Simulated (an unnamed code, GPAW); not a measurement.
## Work function of Ti2NOS MXene under honeycomb AsN, AA at several levels

How far do functional and basis move the work function of Ti2NOS MXene under honeycomb AsN, AA?

Method: unnamed-code plane waves; layer without images along its normal, relaxation of atoms and in-plane cell, with D3(BJ) dispersion, in the first sound run; inputs show where later runs differ, in GPAW 26.7.0 and the unnamed code.

Most raw output is cut from this account.

## 1. The starting structure

The cell holds 7 atoms: 1 S, 2 Ti, 2 N, 1 O and 1 As. Its edges and angles: a = 3.004 Å, b = 3.004 Å, c = 27.346 Å, α = 90.0°, β = 90.0°, γ = 120.0°. Regions: layer 1: Ti2NOS MXene, 5 atoms (1 S, 2 Ti, 1 N and 1 O); layer 2: honeycomb AsN, 2 atoms (1 N and 1 As). Vacuum lies along c.

## 2. Relaxing the atoms

The atoms are relaxed first, since the surface dipole, and with it the work function, follows the positions of the outer layers.

input.yaml

```yaml
crystal:
  lattice:
    - [3.00437, 0.0, 0.0]
    - [-1.502185, 2.6018607424, 0.0]
    - [0.0, 0.0, 27.345646759]
  atoms:
    - { symbol: S, position: [0.3333333333, 0.6666666667, 0.329120027] }
    - { symbol: Ti, position: [0.6666666667, 0.3333333333, 0.3939444576] }
    - { symbol: "N", position: [0.0, 0.0, 0.4376464816] }
    - { symbol: Ti, position: [0.3333333333, 0.6666666667, 0.4813485056] }
    - { symbol: O, position: [0.6666666667, 0.3333333333, 0.5238730276] }
    - { symbol: "N", position: [0.6666666667, 0.3333333333, 0.6354081478] }
    - { symbol: As, position: [0.3333333333, 0.6666666667, 0.670879973] }
  periodic: [true, true, false]
kpoints:
  mp_grid: { grid: [12, 12, 1] }
hamiltonian:
  xc: pbe
  dispersion: d3bj
scf:
  occupations: { method: fermi_dirac, width: 0.05 }
relax:
  f_tol: 0.01
  max_steps: 90
  cell: {}
```

Command:

```
$ dft run input.yaml --threads 2 --pin off --max-ram 4096MiB --backend cpu --events-out ev --progress --plain --runs-dir out
```

Wall time 70 s (2 threads of Intel Xeon 6975P-C (Granite Rapids), shared host); peak memory 0.77 GiB; 2.3 min of CPU time.

This run has no spin polarisation although its electron count is odd.

Step by step:

| step | energy less that of the first step (eV) | largest force component (eV/Å) | volume (Å³) |
| --- | --- | --- | --- |
| 1 | 0.0000 | 3.3354 | 332.15 |
| 2 | -0.5031 | 1.2240 | 339.76 |
| 3 | -0.5389 | 0.4872 | 333.69 |
| 4 | -0.5497 | 0.0157 | 336.09 |
| 5 | -0.5500 | 0.0230 | 336.14 |
| 6 | -0.5501 | 0.0053 | 336.01 |
| 7* | -0.5525 | 0.0052 | 336.01 |

Relaxation steps marked * repeat the geometry before them on a plane-wave basis chosen anew for their cell, so energy and pressure can jump there.

The run keeps the 6 symmetry operations that it works with, so distortions that break them were not tested.

| cell as run | before | after | change |
| --- | --- | --- | --- |
| a (Å) | 3.004 | 3.022 | +0.6 % |
| b (Å) | 3.004 | 3.022 | +0.6 % |

The atoms that moved most (Å, along periodic axes as changes of fractional coordinates times the final cell, across vacuum about the mean position):

| atom | dx | dy | dz | length |
| --- | --- | --- | --- | --- |
| S1 | 0.000 | 0.000 | 0.225 | 0.225 |
| As7 | 0.000 | 0.000 | -0.166 | 0.166 |
| O5 | 0.000 | 0.000 | -0.134 | 0.134 |
| N6 | 0.000 | 0.000 | -0.129 | 0.129 |
| Ti4 | 0.000 | 0.000 | 0.103 | 0.103 |
| N3 | 0.000 | 0.000 | 0.055 | 0.055 |
| Ti2 | 0.000 | 0.000 | 0.046 | 0.046 |

This step gave:

| Quantity | Value |
| --- | --- |
| free energy | -12100.4965 eV |
| smearing term TS | 0.01558 eV |
| symmetry operations | 6 |

The relaxation lowered the energy of the cell by 0.553 eV.

## 3. The slab's potential

The work function is the vacuum plateau of the electrostatic potential less the Fermi level; a dipole layer lets the two faces have plateaus of their own.

This step: GPAW, PAW setups; slab in vacuum (GPAW 26.7.0).

The cell differs from the one that the last finished run ended in (c 42.491 → 26.955 Å).

run.py

```python
import json
import numpy as np
from ase import Atoms
from gpaw import GPAW, PW

slab = Atoms(
    ['S', 'Ti', 'N', 'Ti', 'O', 'N', 'As'],
    positions=[
        [0.00000, 1.74462, 9.00000],
        [1.51089, 0.87231, 10.59407],
        [0.00000, -0.00000, 11.79777],
        [0.00000, 1.74462, 13.04109],
        [1.51089, 0.87231, 13.96645],
        [1.51089, 0.87231, 17.02190],
        [0.00000, 1.74462, 17.95493]],
    cell=[[3.02177, 0.0, -0.0], [-1.51089, 2.61693, 0.0], [-0.0, 0.0, 26.9549]],
    pbc=[True, True, False])

slab.calc = GPAW(mode=PW(500), xc='PBE', kpts={'size': (12, 12, 1), 'gamma': True},
                 occupations={'name': 'fermi-dirac', 'width': 0.05}, nbands='140%',
                 convergence={'density': 1e-05}, maxiter=200,
                 poissonsolver={'dipolelayer': 'xy'},
                 symmetry={'tolerance': 1e-3}, txt='slab.txt')
result = {}
energy = slab.get_potential_energy()
fermi = slab.calc.get_fermi_level()
v = slab.calc.get_electrostatic_potential().mean((0, 1)) - fermi
n = slab.calc.get_pseudo_density().mean((0, 1))
L = slab.cell[2, 2]
z = np.arange(len(v)) * L / len(v)
low, high = slab.positions[:, 2].min(), slab.positions[:, 2].max()
below, above = np.interp([low - 6.8, high + 6.8], z, v)
slopes = [np.interp(x, z, np.gradient(v, z)) for x in (low - 6.8, high + 6.8)]
eps = np.array([[slab.calc.get_eigenvalues(k, s) for k in range(len(slab.calc.get_ibz_k_points()))]
                for s in range(slab.calc.get_number_of_spins())]) - fermi
top, bottom = eps[eps < 0].max(), eps[eps > 0].min()
dipole = slab.get_dipole_moment()[2]
print(f'energy {energy:.4f} eV, Fermi level {fermi:.4f} eV, dipole {dipole:.5f} e A')
print(f'potential 6.8 A off the faces, from the Fermi level: lower {below:.4f} eV, upper {above:.4f} eV')
print(f'slope of the potential there: lower {slopes[0]:.5f}, upper {slopes[1]:.5f} eV/A')
print(f'nearest levels on the mesh: {top:.4f} and {bottom:.4f} eV')
print('magnetic moment', round(slab.get_magnetic_moment(), 3))
result.update(energy=energy, fermi=fermi, dipole=dipole, below=below, above=above, slopes=slopes, edges=[top, bottom],
              z=z.tolist(), v=v.tolist(), n=n.tolist(), positions=slab.positions.tolist(),
              forces=slab.get_forces(apply_constraint=False).tolist(), moments=slab.get_magnetic_moments().tolist())
json.dump(result, open('result.json', 'w'))
```

Command:

```
$ OMP_NUM_THREADS=1 OPENBLAS_NUM_THREADS=2 python run.py
```

This run has no spin polarisation, although Ti can carry a moment.

This step gave:

| Item | Value |
| --- | --- |
| dipole along the normal | 0.06656 e·Å |
| levels nearest the Fermi level on the mesh | -0.03600, 0.01642 eV from the Fermi level |
| upper work function | 4.042 eV |
| lower work function | 5.568 eV |

Electrostatic potential energy of an electron (without an applied field's), less the Fermi level, planar mean against z:

z (Å), electrostatic potential energy of an electron (without an applied field's), less the Fermi level, planar mean (eV) and a bar from the least value:
```
      0.0        4.8 #############################
      0.5        5.6 ##############################
      1.0        5.6 ##############################
      1.5        5.6 ##############################
      2.0        5.6 ##############################
      2.5        5.6 ##############################
      3.0        5.6 ##############################
      3.5        5.6 ##############################
      4.0        5.6 ##############################
      4.5        5.6 ##############################
      5.0        5.6 ##############################
      5.5        5.6 ##############################
      6.0        5.6 ##############################
      6.5        5.5 ##############################
      7.0        5.5 ##############################
      7.5        5.1 ##############################
      8.0        3.2 ############################
      8.5       -5.2 ###################
      9.0      -20.8 ##
      9.5       -7.8 ################
     10.0       -7.3 ################
     10.5      -18.6 #####
     11.0      -12.1 ############
     11.5       -8.9 ###############
     12.0      -10.7 #############
     12.5       -9.4 ##############
     13.0      -19.6 ####
     13.5      -12.9 ###########
     14.0      -12.2 ###########
     14.5        1.5 ##########################
     15.0        5.0 #############################
     15.5        5.4 ##############################
     16.0        4.7 #############################
     16.5        0.5 #########################
     17.0      -14.5 #########
     17.5      -15.4 ########
     18.0      -23.0 
     18.5       -8.5 ###############
     19.0        0.6 #########################
     19.5        3.2 ###########################
     20.0        3.8 ############################
     20.5        4.0 ############################
     21.0        4.0 ############################
     21.5        4.0 ############################
     22.0        4.0 ############################
     22.5        4.0 ############################
     23.0        4.0 ############################
     23.5        4.0 ############################
     24.0        4.0 ############################
     24.5        4.0 ############################
     25.0        4.0 ############################
     25.5        4.0 ############################
     26.0        4.0 ############################
     26.5        4.1 ############################
```

The pseudo valence density, planar mean oscillates, so the rows of the table below give means over windows of 1 Å about each position, cut where the curve ends. Its maxima inside the range that stand out by 2 % of the span (Å: e/Å³): 9.4: 0.527, 10.6: 1.55, 11.7: 0.736, 13.1: 1.57, 13.9: 0.994, 17.1: 0.754, 18.5: 0.346. Its minima: 9.8: 0.460, 11.4: 0.618, 12.3: 0.573, 13.7: 0.950, 15.4: 0.0178, 18.1: 0.237.

The pseudo valence density, planar mean by z; means over each step:

| z (Å) | pseudo valence density, planar mean (e/Å³) |
| --- | --- |
| 5 | 1.6e-5 |
| 6 | 3.4e-4 |
| 7 | 0.00819 |
| 8 | 0.162 |
| 9 | 0.466 |
| 10 | 0.748 |
| 11 | 0.995 |
| 12 | 0.673 |
| 13 | 1.22 |
| 14 | 0.816 |
| 15 | 0.0929 |
| 16 | 0.103 |
| 17 | 0.636 |
| 18 | 0.352 |
| 19 | 0.158 |
| 20 | 0.0129 |
| 21 | 8.2e-4 |
| 22 | 5.7e-5 |

Force by atom:

| atom | x (eV/Å) | y (eV/Å) | z (eV/Å) | size |
| --- | --- | --- | --- | --- |
| S1 | 0.000 | 0.000 | -0.214 | 0.214 |
| Ti2 | 0.000 | 0.000 | -0.099 | 0.099 |
| N3 | 0.000 | 0.000 | -0.065 | 0.065 |
| Ti4 | 0.000 | 0.000 | 0.000 | 0.000 |
| O5 | 0.000 | 0.000 | 0.207 | 0.207 |
| N6 | 0.000 | 0.000 | -0.234 | 0.234 |
| As7 | 0.000 | 0.000 | 0.351 | 0.351 |

The potential is flat to 6.0e-4 eV/Å where it is read, so the vacuum is wide enough. The geometry is the other program's minimum (found with a dispersion term); here the largest force on a free atom is 0.35 eV/Å.

## 4. Self-consistent run: xc = "vdW-DF2"

The same geometry under vdW-DF2, to see how far the functional moves the levels against the vacuum (the van der Waals functionals take revPBE setups).

Changes to run.py since step 3:

```diff
@@ -18,3 +18,3 @@
 
-slab.calc = GPAW(mode=PW(500), xc='PBE', kpts={'size': (12, 12, 1), 'gamma': True},
+slab.calc = GPAW(mode=PW(500), xc='vdW-DF2', kpts={'size': (12, 12, 1), 'gamma': True},
                  occupations={'name': 'fermi-dirac', 'width': 0.05}, nbands='140%',
```

Numbers from this step:

```
dipole along the normal                    : 0.07594 e·Å
levels nearest the Fermi level on the mesh : -0.03157, 0.1030 eV from the Fermi level
upper work function                        : 4.217 eV
lower work function                        : 5.958 eV
```

The electrostatic potential energy of an electron (without an applied field's), less the Fermi level, planar mean oscillates, so the rows of the table below give means over windows of 1 Å about each position, cut where the curve ends. Its maxima inside the range that stand out by 2 % of the span (Å: eV): 0.6: 5.96, 9.7: -5.10, 11.4: -7.40, 12.2: -7.17, 13.7: -11.7, 15.4: 5.84, 17.3: -13.8. Its minima: 9.0: -20.7, 10.6: -19.2, 11.8: -13.8, 13.1: -19.7, 13.9: -13.0, 17.1: -15.2, 17.9: -23.3.

The electrostatic potential energy of an electron (without an applied field's), less the Fermi level, planar mean by z; means over each step:

| z (Å) | electrostatic potential energy of an electron (without an applied field's), less the Fermi level, planar mean (eV) |
| --- | --- |
| 0 | 5.63 |
| 1 | 5.96 |
| 2 | 5.96 |
| 3 | 5.96 |
| 4 | 5.96 |
| 5 | 5.96 |
| 6 | 5.95 |
| 7 | 5.78 |
| 8 | 2.37 |
| 9 | -14.4 |
| 10 | -9.63 |
| 11 | -12.9 |
| 12 | -10.1 |
| 13 | -16.1 |
| 14 | -8.44 |
| 15 | 4.94 |
| 16 | 4.55 |
| 17 | -10.4 |
| 18 | -18.5 |
| 19 | -0.569 |
| 20 | 3.84 |
| 21 | 4.18 |
| 22 | 4.21 |
| 23 | 4.22 |
| 24 | 4.22 |
| 25 | 4.22 |
| 26 | 4.22 |

The pseudo valence density, planar mean oscillates, so the rows of the table below give means over windows of 1 Å about each position, cut where the curve ends. Its maxima inside the range that stand out by 2 % of the span (Å: e/Å³): 9.4: 0.529, 10.6: 1.55, 11.7: 0.742, 13.1: 1.57, 13.9: 0.998, 17.1: 0.757, 18.5: 0.344. Its minima: 9.8: 0.457, 11.4: 0.617, 12.3: 0.570, 13.7: 0.951, 15.4: 0.0192, 18.1: 0.233.

Pseudo valence density, planar mean against z; means over each step:

| z (Å) | pseudo valence density, planar mean (e/Å³) |
| --- | --- |
| 5 | 2.5e-5 |
| 6 | 4.3e-4 |
| 7 | 0.00893 |
| 8 | 0.162 |
| 9 | 0.467 |
| 10 | 0.746 |
| 11 | 0.994 |
| 12 | 0.675 |
| 13 | 1.22 |
| 14 | 0.817 |
| 15 | 0.0940 |
| 16 | 0.104 |
| 17 | 0.638 |
| 18 | 0.350 |
| 19 | 0.157 |
| 20 | 0.0139 |
| 21 | 0.00106 |
| 22 | 8.7e-5 |

Force by atom:

| atom | x (eV/Å) | y (eV/Å) | z (eV/Å) | size |
| --- | --- | --- | --- | --- |
| S1 | 0.000 | 0.000 | -0.752 | 0.752 |
| Ti2 | 0.000 | 0.000 | -0.363 | 0.363 |
| N3 | 0.000 | 0.000 | -0.020 | 0.020 |
| Ti4 | 0.000 | 0.000 | 0.499 | 0.499 |
| O5 | 0.000 | 0.000 | 0.602 | 0.602 |
| N6 | 0.000 | 0.000 | -0.602 | 0.602 |
| As7 | 0.000 | 0.000 | 0.538 | 0.538 |

The upper face's work function is 4.217 eV, against 4.042 eV in the first plane-wave PBE run at this geometry.

## 5. Self-consistent run: xc = "LDA"

The same geometry under LDA, to see how far the functional moves the levels against the vacuum.

Changes to run.py since step 4:

```diff
@@ -18,3 +18,3 @@
 
-slab.calc = GPAW(mode=PW(500), xc='vdW-DF2', kpts={'size': (12, 12, 1), 'gamma': True},
+slab.calc = GPAW(mode=PW(500), xc='LDA', kpts={'size': (12, 12, 1), 'gamma': True},
                  occupations={'name': 'fermi-dirac', 'width': 0.05}, nbands='140%',
```

Numbers from this step:

* dipole along the normal: 0.06509 e·Å
* levels nearest the Fermi level on the mesh: -0.04098, 0.04855 eV from the Fermi level
* upper work function: 4.341 eV
* lower work function: 5.834 eV

Table of electrostatic potential energy of an electron (without an applied field's), less the Fermi level, planar mean by z:

| z (Å) | electrostatic potential energy of an electron (without an applied field's), less the Fermi level, planar mean (eV) |
| --- | --- |
| 0.0 | 5.09 |
| 0.5 | 5.83 |
| 1.0 | 5.83 |
| 1.5 | 5.83 |
| 2.0 | 5.83 |
| 2.5 | 5.83 |
| 3.0 | 5.83 |
| 3.5 | 5.83 |
| 4.0 | 5.83 |
| 4.5 | 5.83 |
| 5.0 | 5.83 |
| 5.5 | 5.83 |
| 6.0 | 5.83 |
| 6.5 | 5.81 |
| 7.0 | 5.74 |
| 7.5 | 5.36 |
| 8.0 | 3.46 |
| 8.5 | -5.03 |
| 9.0 | -20.5 |
| 9.5 | -7.51 |
| 10.0 | -6.98 |
| 10.5 | -18.2 |
| 11.0 | -11.7 |
| 11.5 | -8.52 |
| 12.0 | -10.3 |
| 12.5 | -8.99 |
| 13.0 | -19.2 |
| 13.5 | -12.5 |
| 14.0 | -11.8 |
| 14.5 | 1.94 |
| 15.0 | 5.45 |
| 15.5 | 5.87 |
| 16.0 | 5.18 |
| 16.5 | 0.832 |
| 17.0 | -14.1 |
| 17.5 | -15.1 |
| 18.0 | -22.6 |
| 18.5 | -8.17 |
| 19.0 | 0.905 |
| 19.5 | 3.47 |
| 20.0 | 4.12 |
| 20.5 | 4.28 |
| 21.0 | 4.32 |
| 21.5 | 4.33 |
| 22.0 | 4.34 |
| 22.5 | 4.34 |
| 23.0 | 4.34 |
| 23.5 | 4.34 |
| 24.0 | 4.34 |
| 24.5 | 4.34 |
| 25.0 | 4.34 |
| 25.5 | 4.34 |
| 26.0 | 4.34 |
| 26.5 | 4.36 |

The upper face's work function is 4.341 eV, against 4.042 eV in the first plane-wave PBE run at this geometry.

## 6. Self-consistent run: xc = "revPBE"

The same geometry under revPBE, to see how far the functional moves the levels against the vacuum.

Changes to run.py since step 5:

```diff
@@ -18,3 +18,3 @@
 
-slab.calc = GPAW(mode=PW(500), xc='LDA', kpts={'size': (12, 12, 1), 'gamma': True},
+slab.calc = GPAW(mode=PW(500), xc='revPBE', kpts={'size': (12, 12, 1), 'gamma': True},
                  occupations={'name': 'fermi-dirac', 'width': 0.05}, nbands='140%',
```

Numbers from this step:

```yaml
dipole_along_the_normal: 0.06691 e·Å
levels_nearest_the_fermi_level_on_the_mesh: -0.03486, 0.006895 eV from the Fermi level
upper_work_function: 3.933 eV
lower_work_function: 5.467 eV
```

The upper face's work function is 3.933 eV, against 4.042 eV in the first plane-wave PBE run at this geometry.

## 7. Real-space grid: mode = "fd"

A real-space grid is a second complete basis, so it checks the plane-wave result.

Changes to run.py since step 6:

```diff
@@ -3,3 +3,3 @@
 from ase import Atoms
-from gpaw import GPAW, PW
+from gpaw import GPAW
 
@@ -18,3 +18,3 @@
 
-slab.calc = GPAW(mode=PW(500), xc='revPBE', kpts={'size': (12, 12, 1), 'gamma': True},
+slab.calc = GPAW(mode='fd', h=0.18, xc='PBE', kpts={'size': (12, 12, 1), 'gamma': True},
                  occupations={'name': 'fermi-dirac', 'width': 0.05}, nbands='140%',
```

This step gave:

```
dipole along the normal                    : 0.06868 e·Å
levels nearest the Fermi level on the mesh : -0.03504, 0.01316 eV from the Fermi level
upper work function                        : 3.991 eV
lower work function                        : 5.563 eV
```

The upper face's work function is 3.991 eV, against 4.042 eV in the first plane-wave PBE run at this geometry.

## 8. Atomic orbitals: mode = "lcao"

Atom-centred orbitals end a few angstrom from the surface, which tests how much the density's tail matters.

Changes to run.py since step 7:

```diff
@@ -18,4 +18,4 @@
 
-slab.calc = GPAW(mode='fd', h=0.18, xc='PBE', kpts={'size': (12, 12, 1), 'gamma': True},
-                 occupations={'name': 'fermi-dirac', 'width': 0.05}, nbands='140%',
+slab.calc = GPAW(mode='lcao', basis='dzp', h=0.18, xc='PBE', kpts={'size': (12, 12, 1), 'gamma': True},
+                 occupations={'name': 'fermi-dirac', 'width': 0.05}, nbands='120%',
                  convergence={'density': 1e-05}, maxiter=200,
```

This step gave:

```yaml
dipole_along_the_normal: 0.08412 e·Å
levels_nearest_the_fermi_level_on_the_mesh: -0.03835, 0.02522 eV from the Fermi level
upper_work_function: 3.650 eV
lower_work_function: 5.575 eV
```

The electrostatic potential energy of an electron (without an applied field's), less the Fermi level, planar mean oscillates, so the rows of the table below give means over windows of 1 Å about each position, cut where the curve ends. Its maxima inside the range that stand out by 2 % of the span (Å: eV): 0.5: 5.58, 9.7: -5.12, 11.3: -7.48, 12.3: -7.11, 13.7: -12.0, 15.5: 5.59, 17.3: -14.3. Its minima: 9.0: -21.1, 10.6: -19.1, 11.8: -13.9, 13.0: -19.8, 13.9: -13.2, 17.1: -15.6, 17.9: -23.7.

Electrostatic potential energy of an electron (without an applied field's), less the Fermi level, planar mean against z; means over each step:

| z (Å) | electrostatic potential energy of an electron (without an applied field's), less the Fermi level, planar mean (eV) |
| --- | --- |
| 0 | 5.49 |
| 1 | 5.58 |
| 2 | 5.58 |
| 3 | 5.58 |
| 4 | 5.58 |
| 5 | 5.57 |
| 6 | 5.57 |
| 7 | 5.46 |
| 8 | 2.18 |
| 9 | -14.6 |
| 10 | -9.63 |
| 11 | -12.8 |
| 12 | -10.2 |
| 13 | -16.1 |
| 14 | -8.71 |
| 15 | 4.69 |
| 16 | 4.33 |
| 17 | -10.8 |
| 18 | -18.7 |
| 19 | -0.577 |
| 20 | 3.49 |
| 21 | 3.65 |
| 22 | 3.65 |
| 23 | 3.65 |
| 24 | 3.65 |
| 25 | 3.65 |
| 26 | 3.65 |

The upper face's work function is 3.650 eV, against 4.042 eV in the first plane-wave PBE run at this geometry.

## 9. Result by level

The runs compared:

| no. | run | upper work function (eV) | lower work function (eV) |
| --- | --- | --- | --- |
| 1 | pw | 4.042 | 5.568 |
| 2 | vdW DF2 | 4.217 | 5.958 |
| 3 | LDA | 4.341 | 5.834 |
| 4 | revPBE | 3.933 | 5.467 |
| 5 | fd | 3.991 | 5.563 |
| 6 | lcao | 3.650 | 5.575 |

[end of part 1 of 2]

[Logs are printed without paths, hosts, clocks, repeated set-up lines and the standing remarks that a program may print on its own settings, such as how far it seeks lower states.]

[Hosts, paths, dates, database ids (printed as entryN), source tags and the programs' standing remarks are cut or masked in the printed files.]
